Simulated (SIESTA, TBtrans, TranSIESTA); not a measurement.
# Ag chain with one Cl atom in line (relaxed at zero bias, lead layers held): electron transport, part 4 of 5

Aim: the current through Ag chain with one Cl atom in line (relaxed at zero bias, lead layers held) as the bias grows, with the potential solved under bias. The current runs along the third cell vector; the first and last atoms are layers of the leads.

SIESTA 5.4.2, TranSIESTA 5.4.2 and TBtrans 5.4.2; LDA, numerical atomic orbitals (DZP), PseudoDojo norm-conserving files converted to PSML; Green functions with half-infinite leads (the session's first sound run).

So far, transmission at the Fermi level: step 5 (T(E) at 0 V) 0.215; step 7 (bias 0.1 V) 0.215; step 9 (bias 0.2 V) 0.214.

### 11. Transmission and current under bias, case first run, bias 0.4 V

This step: LDA, numerical atomic orbitals (DZP), PseudoDojo norm-conserving files converted to PSML; open system by non-equilibrium Green functions (TBtrans 5.4.2).

Input file TBT.fdf:

```
TS.Voltage 0.4 eV
%block TBT.k
  1 0 0 0.0
  0 1 0 0.0
  0 0 1 0.0
%endblock TBT.k
%block TBT.Contour.line
  from -2.0125 eV to 2.0125 eV
  delta 0.025 eV
  method mid-rule
%endblock TBT.Contour.line
TBT.T.Bulk true
TBT.DOS.Gf true
TBT.T.Eig 3
TBT.Elecs.Eta 0.0001 eV
TBT.DOS.A true
TBT.Current.Orb true
%include DEV.fdf
```

Started as:

```bash
$ OMP_NUM_THREADS=1 mpirun -n 4 tbtrans TBT.fdf > main.tbt0.4.out
```

What it wrote:

```text
[set-up: chosen lines alone; mixer, timer, moment and ruler lines and repeats of a warning are left out throughout]
                           *  WELCOME TO TBtrans  *
reinit: Reading from file TBT.fdf
reinit: System Label: DEV
tbt: Number of transport k-points = 1
tbt: Electronic temperature (reference)             =  300.0000 K
tbt: Voltage                                        =    0.4000 Volts
tbt:           >> Electrodes <<
tbt: >> Left
tbt:   Chemical shift                               =    0.200000 eV
tbt:   Electronic temperature                       =  300.000000 K
[...]
tbt:   Chemical shift                               =   -0.200000 eV
tbt:   Electronic temperature                       =  300.000000 K
tbt:   Electrode self-energy imaginary Eta          =  0.1000E-03 eV
ts:              >> TBtrans contour <<
 Left principal cell is perfect!
 Right principal cell is perfect!
Region (5): [A]-device
  [ 4 -- 8 ]
  [ 1 -- 3 ]
  [ 4 -- 5 ]
  [ 9 -- 11 ]
  [ 7 -- 8 ]
Region (4): [TRI] device region
tbt: [memory] sum of electrode and sparse: 689.332 kB
tbt: Estimated file size of DEV.TBT.nc: 3.419 MB
[...]
Currents (ensure entire Fermi function window):
Left -> Right, V [V] / I [A]: 0.400000     V / 0.325202E-05 A
Left -> Right, V [V] / P [W]: 0.400000     V / -.693324E-06 W
```

Wall time 1.5 s (4 MPI ranks of Arm Neoverse V2, shared host); peak memory 0.19 GiB.

One spin; bias 0.4 V; set to 0 where a lead has no channel. The transmission by energy, zero at the mean Fermi level:

```tsv
energy (eV)	transmission
-2.000	1.74
-1.900	1.98
-1.800	2.42
-1.725	2.94
-1.700	1.07
-1.600	0.737
-1.500	0
-1.400	0
-1.300	0
-1.200	0.0543
-1.100	0
-1.000	0
-0.900	0
-0.800	0.0251
-0.700	0.0614
-0.600	0.113
-0.500	0.172
-0.400	0.219
-0.300	0.243
-0.250	0.246
-0.200	0.244
-0.100	0.230
0.000	0.210
0.100	0.191
0.200	0.175
0.300	0.162
0.400	0.153
0.500	0.147
0.600	0.143
0.700	0.141
0.800	0.141
0.900	0.142
1.000	0.145
1.100	0.148
1.200	0.152
1.300	0.157
1.400	0.163
1.500	0.169
1.600	0.176
1.700	0.183
1.800	0.191
1.900	0.198
2.000	0.205
```

The current is 6.50 μA for both spins, so I/V is 0.210 G0. TBtrans prints one spin, half of that. By hand: Landauer's sum over the window from -0.2 to 0.2 eV: T at five even points is 0.244, 0.230, 0.210, 0.191, 0.175, Simpson's rule gives a mean of 0.210, and I ≈ 77.48 µS × 0.210 × 0.4 V = 6.51 μA, with sharp Fermi edges.

### 12. Transmission and current under bias, case first run, bias 0.7 V

The self-consistent run for this step, of the same form as before, is left out; it ended after 8 cycles with 0.085 electron out of balance.

TBT.fdf, as its differences from that of step 11:

```diff
@@ -1,2 +1,2 @@
-TS.Voltage 0.4 eV
+TS.Voltage 0.7 eV
 %block TBT.k
```

Started as:

```bash
$ OMP_NUM_THREADS=1 mpirun -n 4 tbtrans TBT.fdf > main.tbt0.7.out
```

What it wrote:

```text
[set-up: chosen lines alone; mixer, timer, moment and ruler lines and repeats of a warning are left out throughout]
                           *  WELCOME TO TBtrans  *
reinit: Reading from file TBT.fdf
reinit: System Label: DEV
tbt: Number of transport k-points = 1
tbt: Electronic temperature (reference)             =  300.0000 K
tbt: Voltage                                        =    0.7000 Volts
tbt:           >> Electrodes <<
tbt: >> Left
tbt:   Chemical shift                               =    0.350000 eV
tbt:   Electronic temperature                       =  300.000000 K
[...]
tbt:   Chemical shift                               =   -0.350000 eV
tbt:   Electronic temperature                       =  300.000000 K
tbt:   Electrode self-energy imaginary Eta          =  0.1000E-03 eV
ts:              >> TBtrans contour <<
 Left principal cell is perfect!
 Right principal cell is perfect!
Region (5): [A]-device
  [ 4 -- 8 ]
  [ 1 -- 3 ]
  [ 4 -- 5 ]
  [ 9 -- 11 ]
  [ 7 -- 8 ]
Region (4): [TRI] device region
tbt: [memory] sum of electrode and sparse: 689.332 kB
tbt: Estimated file size of DEV.TBT.nc: 3.419 MB
[...]
Currents (ensure entire Fermi function window):
Left -> Right, V [V] / I [A]: 0.700000     V / 0.523003E-05 A
Left -> Right, V [V] / P [W]: 0.700000     V / -.191763E-05 W
```

The job ended after 1.4 s (4 MPI ranks; peak memory 0.19 GiB).

One spin; bias 0.7 V; set to 0 where a lead has no channel. Table of transmission by energy, zero at the mean Fermi level:

energy (eV), transmission and a bar:
```
   -2.000       1.87 #######################
   -1.900       2.30 ############################
   -1.875       2.49 ##############################
   -1.800       0.95 ###########
   -1.700       0.00 
   -1.600       0.00 
   -1.500       0.00 
   -1.400       0.09 #
   -1.300       0.13 ##
   -1.200       0.12 #
   -1.100       0.12 #
   -1.000       0.00 
   -0.900       0.00 
   -0.800       0.00 
   -0.700       0.02 
   -0.600       0.08 #
   -0.500       0.14 ##
   -0.400       0.18 ##
   -0.300       0.20 ##
   -0.200       0.21 ###
   -0.100       0.21 ###
    0.000       0.20 ##
    0.100       0.19 ##
    0.200       0.17 ##
    0.300       0.16 ##
    0.400       0.16 ##
    0.500       0.15 ##
    0.600       0.15 ##
    0.700       0.15 ##
    0.800       0.15 ##
    0.900       0.15 ##
    1.000       0.15 ##
    1.100       0.15 ##
    1.200       0.16 ##
    1.300       0.16 ##
    1.400       0.17 ##
    1.500       0.17 ##
    1.600       0.18 ##
    1.700       0.19 ##
    1.800       0.19 ##
    1.900       0.20 ##
    2.000       0.21 ###
```

The current is 10.5 μA for both spins, so I/V is 0.193 G0. TBtrans prints one spin, half of that.

### 13. Current against voltage, case first run

This step: LDA, numerical atomic orbitals (DZP), PseudoDojo norm-conserving files converted to PSML; open system by non-equilibrium Green functions (SIESTA post-processed).

The currents of all voltages are gathered, beside the estimate that a fixed zero-bias T(E) would give.

Current through one cell, both spins against bias:

```tsv
bias (V)	self-consistent (μA)	from the zero-bias transmission (μA)
0.000	0	0
0.100	1.67	1.67
0.200	3.32	3.35
0.400	6.50	6.72
0.700	10.5	11.7
```

### 14. Self-consistent junction under bias, case bias reversed, bias -0.1 V

This step: LDA, numerical atomic orbitals (DZP), PseudoDojo norm-conserving files converted to PSML; open system by non-equilibrium Green functions (TranSIESTA 5.4.2).

The bias is reversed, starting again from a zero-bias density: -0.1 V.

Input file DEV.fdf:

```
SystemLabel DEV
NumberOfAtoms 11
NumberOfSpecies 2
%block ChemicalSpeciesLabel
  1 47 Ag
  2 17 Cl
%endblock ChemicalSpeciesLabel
LatticeConstant 1.0 Ang
%block LatticeVectors
  9.000000 0.000000 0.000000
  0.000000 9.000000 0.000000
  0.000000 0.000000 28.318600
%endblock LatticeVectors
AtomicCoordinatesFormat Ang
%block AtomicCoordinatesAndAtomicSpecies
  4.500000 4.500000 1.330000 1
  4.500000 4.500000 3.990000 1
  4.500000 4.500000 6.650000 1
  4.500000 4.500000 9.216335 1
  4.500000 4.500000 11.798749 1
  4.500000 4.500000 14.159300 2
  4.500000 4.500000 16.519851 1
  4.500000 4.500000 19.102265 1
  4.500000 4.500000 21.668600 1
  4.500000 4.500000 24.328600 1
  4.500000 4.500000 26.988600 1
%endblock AtomicCoordinatesAndAtomicSpecies
XC.Functional LDA
XC.Authors PW92
PAO.BasisSize DZP
PAO.EnergyShift 0.01 Ry
PAO.SplitNorm 0.15
Mesh.Cutoff 300 Ry
ElectronicTemperature 300 K
Spin non-polarized
MaxSCFIterations 120
SCF.MustConverge true
SCF.DM.Tolerance 0.002
SCF.H.Tolerance 0.03 eV
TS.SCF.DM.Tolerance 0.0001
TS.SCF.H.Tolerance 3.675e-04 Ry
SCF.Mixer.Method Pulay
SCF.Mixer.Weight 0.1
SCF.Mixer.History 4
WriteMullikenPop 1
%block kgrid.MonkhorstPack
  1 0 0 0.0
  0 1 0 0.0
  0 0 6 0.0
%endblock kgrid.MonkhorstPack
%block TS.Elecs
  Left
  Right
%endblock TS.Elecs
%block TS.Elec.Left
  HS ELEC.TSHS
  DM-init bulk
  chemical-potential Left
  semi-inf-direction -A3
  electrode-position 1
  bulk true
  Eta 0.0001 eV
  Out-of-core true
  tbt.Out-of-core false
%endblock TS.Elec.Left
%block TS.Elec.Right
  HS ELEC.TSHS
  DM-init bulk
  chemical-potential Right
  semi-inf-direction +A3
  electrode-position end -1
  bulk true
  Eta 0.0001 eV
  Out-of-core true
  tbt.Out-of-core false
%endblock TS.Elec.Right
%block TS.ChemPots
  Left
  Right
%endblock TS.ChemPots
%block TS.ChemPot.Left
  mu V/2
  contour.eq
    begin
      C-Left
      T-Left
    end
%endblock TS.ChemPot.Left
%block TS.Contour.C-Left
  part circle
  from -110.0 eV + V/2 to -10 kT + V/2
  points 40
  method g-legendre
%endblock TS.Contour.C-Left
%block TS.Contour.T-Left
  part tail
  from prev to inf
  points 10
  method g-fermi
%endblock TS.Contour.T-Left
%block TS.ChemPot.Right
  mu -V/2
  contour.eq
    begin
      C-Right
      T-Right
    end
%endblock TS.ChemPot.Right
%block TS.Contour.C-Right
  part circle
  from -110.0 eV - V/2 to -10 kT - V/2
  points 40
  method g-legendre
%endblock TS.Contour.C-Right
%block TS.Contour.T-Right
  part tail
  from prev to inf
  points 10
  method g-fermi
%endblock TS.Contour.T-Right
TS.Elecs.Neglect.Principal true
TS.Contours.Eq.Pole 2.5 eV
%block TS.Contours.nEq
  neq
%endblock TS.Contours.nEq
%block TS.Contour.nEq.neq
  part line
  from -|V|/2 - 5 kT to |V|/2 + 5 kT
  delta 0.02 eV
  method mid-rule
%endblock TS.Contour.nEq.neq
SaveElectrostaticPotential true
DM.UseSaveDM true
SolutionMethod transiesta
TS.Voltage -0.1 eV
TS.SCF.dQ.Converge false
TS.Contours.nEq.Eta 0.005 eV
```

Started as:

```bash
$ OMP_NUM_THREADS=1 mpirun -n 4 siesta DEV.fdf > reverse.scf-0.1.out
```

What it wrote:

```text
[...]
initatomlists: Number of atoms, orbitals, and projectors:     11   203   198
siesta: k-grid: Number of k-points = 4
ts: Voltage                                         =   -0.1000 Volts
Attempting to read DM, EDM from TSDE file... Succeeded...
InitMesh: MESH = 96 x 96 x 300 = 2764800
[...]
iscf     Eharris(eV)        E_KS(eV)     FreeEng(eV)     dDmax    Ef(eV) dHmax(eV)
[...]
ts-scf:    4   -50888.198697   -50888.195697   -50888.195697  0.000251 -4.631197  0.008337
ts-q:    82.776    56.639     0.340    56.639     0.337  0.913E-01
[...]
ts-q:    82.776    56.639     0.340    56.639     0.337  0.913E-01
ts-scf:    7   -50888.195668   -50888.195676   -50888.195676  0.000067 -4.631197  0.000584
[...]
SCF Convergence by DM+H criterion
max |DM_out - DM_in|         :     0.0000666886
max |H_out - H_in|      (eV) :     0.0005840036
     Q(TS) - Q(dev)          :     0.0913378355
SCF cycle converged after 7 iterations
Total charge                  [Q]  :    197.09134
Excess charge                [dQ]  :  9.13378E-02
siesta:         Total =  -42579.938079
siesta:         Fermi =      -4.631197
dhscf: Vacuum level (max, mean) =    0.613277    0.194298 eV
Job completed
```

Wall time 4.9 s (4 MPI ranks); peak memory 0.99 GiB.

Electrostatic, mean over the points within 1.5 Å of the atoms' projections. Potential energy less that at 0 V, bias -0.1 V against z:

```tsv
z (Å)	potential energy less that at 0 V, bias -0.1 V (eV)
0	-0.05
1	-0.0481
2	-0.0463
3	-0.0445
4	-0.0426
5	-0.0410
6	-0.0398
7	-0.0391
8	-0.0365
9	-0.0402
10	-0.0471
11	-0.0415
12	-0.0224
13	-0.00626
14	-2.9e-4
15	0.00351
16	0.0172
17	0.0367
18	0.0489
19	0.0435
20	0.0370
21	0.0382
22	0.0396
23	0.0408
24	0.0424
25	0.0442
26	0.0460
27	0.0479
28	0.0497
```

The open region is not held to a fixed charge; it ends 0.091 electron over neutrality, which can shift levels.

### 15. Transmission and current under bias, case bias reversed, bias -0.1 V

This step: LDA, numerical atomic orbitals (DZP), PseudoDojo norm-conserving files converted to PSML; open system by non-equilibrium Green functions (TBtrans 5.4.2).

TBT.fdf, as its differences from that of step 12:

```diff
@@ -1,2 +1,2 @@
-TS.Voltage 0.7 eV
+TS.Voltage -0.1 eV
 %block TBT.k
```

Started as:

```bash
$ OMP_NUM_THREADS=1 mpirun -n 4 tbtrans TBT.fdf > reverse.tbt-0.1.out
```

What it wrote:

```text
[set-up: chosen lines alone; mixer, timer, moment and ruler lines and repeats of a warning are left out throughout]
                           *  WELCOME TO TBtrans  *
reinit: Reading from file TBT.fdf
reinit: System Label: DEV
tbt: Number of transport k-points = 1
tbt: Electronic temperature (reference)             =  300.0000 K
tbt: Voltage                                        =   -0.1000 Volts
tbt:           >> Electrodes <<
tbt: >> Left
tbt:   Chemical shift                               =   -0.050000 eV
tbt:   Electronic temperature                       =  300.000000 K
[...]
tbt:   Chemical shift                               =    0.050000 eV
tbt:   Electronic temperature                       =  300.000000 K
tbt:   Electrode self-energy imaginary Eta          =  0.1000E-03 eV
ts:              >> TBtrans contour <<
 Left principal cell is perfect!
 Right principal cell is perfect!
Region (5): [A]-device
  [ 4 -- 8 ]
  [ 1 -- 3 ]
  [ 4 -- 5 ]
  [ 9 -- 11 ]
  [ 7 -- 8 ]
Region (4): [TRI] device region
tbt: [memory] sum of electrode and sparse: 689.332 kB
tbt: Estimated file size of DEV.TBT.nc: 3.419 MB
[...]
Currents (ensure entire Fermi function window):
Left -> Right, V [V] / I [A]: -.100000     V / -.833722E-06 A
Left -> Right, V [V] / P [W]: -.100000     V / -.388862E-07 W
```

It took 1.5 s on 4 MPI ranks; peak memory 0.2 GiB.

One spin; bias -0.1 V; set to 0 where a lead has no channel. Transmission against energy, zero at the mean Fermi level:

```tsv
energy (eV)	transmission
-2.000	1.70
-1.800	2.22
-1.625	2.92
-1.600	2.87
-1.400	0
-1.200	0
-1.000	0.00413
-0.800	0.0333
-0.600	0.123
-0.400	0.247
-0.275	0.270
-0.200	0.262
0.000	0.215
0.200	0.174
0.400	0.151
0.600	0.141
0.800	0.139
1.000	0.142
1.200	0.150
1.400	0.161
1.600	0.174
1.800	0.188
2.000	0.204
```

The current is -1.67 μA for both spins, so I/V is 0.215 G0. TBtrans prints one spin, half of that. By hand: Landauer's sum over the window from -0.05 to 0.05 eV: T at five even points is 0.227, 0.221, 0.215, 0.209, 0.203, Simpson's rule gives a mean of 0.215, and I ≈ 77.48 µS × 0.215 × -0.1 V = -1.67 μA, with sharp Fermi edges.

### 16. Transmission and current under bias, case bias reversed, bias -0.2 V

The self-consistent run for this step, of the same form as before, is left out; it ended after 7 cycles with 0.091 electron out of balance.

TBT.fdf, as its differences from that of step 15:

```diff
@@ -1,2 +1,2 @@
-TS.Voltage -0.1 eV
+TS.Voltage -0.2 eV
 %block TBT.k
```

Started as:

```bash
$ OMP_NUM_THREADS=1 mpirun -n 4 tbtrans TBT.fdf > reverse.tbt-0.2.out
```

What it wrote:

```text
[set-up: chosen lines alone; mixer, timer, moment and ruler lines and repeats of a warning are left out throughout]
                           *  WELCOME TO TBtrans  *
reinit: Reading from file TBT.fdf
reinit: System Label: DEV
tbt: Number of transport k-points = 1
tbt: Electronic temperature (reference)             =  300.0000 K
tbt: Voltage                                        =   -0.2000 Volts
tbt:           >> Electrodes <<
tbt: >> Left
tbt:   Chemical shift                               =   -0.100000 eV
tbt:   Electronic temperature                       =  300.000000 K
[...]
tbt:   Chemical shift                               =    0.100000 eV
tbt:   Electronic temperature                       =  300.000000 K
tbt:   Electrode self-energy imaginary Eta          =  0.1000E-03 eV
ts:              >> TBtrans contour <<
 Left principal cell is perfect!
 Right principal cell is perfect!
Region (5): [A]-device
  [ 4 -- 8 ]
  [ 1 -- 3 ]
  [ 4 -- 5 ]
  [ 9 -- 11 ]
  [ 7 -- 8 ]
Region (4): [TRI] device region
tbt: [memory] sum of electrode and sparse: 689.332 kB
tbt: Estimated file size of DEV.TBT.nc: 3.419 MB
[...]
Currents (ensure entire Fermi function window):
Left -> Right, V [V] / I [A]: -.200000     V / -.166126E-05 A
Left -> Right, V [V] / P [W]: -.200000     V / -.156435E-06 W
```

Run time: 1.4 s. Hardware: 4 MPI ranks; peak memory 0.21 GiB.

One spin; bias -0.2 V; set to 0 where a lead has no channel. Transmission against energy, zero at the mean Fermi level:

```tsv
energy (eV)	transmission
-2.000	1.71
-1.900	1.91
-1.800	2.25
-1.700	2.75
-1.650	2.94
-1.600	0.946
-1.500	0.605
-1.400	0
-1.300	0
-1.200	0
-1.100	0
-1.000	0
-0.900	0.0132
-0.800	0.0322
-0.700	0.0664
-0.600	0.121
-0.500	0.188
-0.400	0.241
-0.300	0.264
-0.275	0.264
-0.200	0.258
-0.100	0.238
0.000	0.214
0.100	0.192
0.200	0.174
0.300	0.161
0.400	0.152
0.500	0.145
0.600	0.141
0.700	0.140
0.800	0.139
0.900	0.140
1.000	0.143
1.100	0.146
1.200	0.150
1.300	0.155
1.400	0.161
1.500	0.168
1.600	0.174
1.700	0.181
1.800	0.189
1.900	0.196
2.000	0.204
```

The current is -3.32 μA for both spins, so I/V is 0.214 G0. TBtrans prints one spin, half of that.

(Part 4 of 5 ends here.)

[Logs are printed without paths, hosts, clocks, repeated set-up lines and the standing remarks that a program may print on its own settings, such as how far it seeks lower states.]

[Hosts, paths, dates, database ids (printed as entryN), source tags and the programs' standing remarks are cut or masked in the printed files.]

[The hand estimate by Mott's formula is printed only where it lies within 25 % of the full integral.]
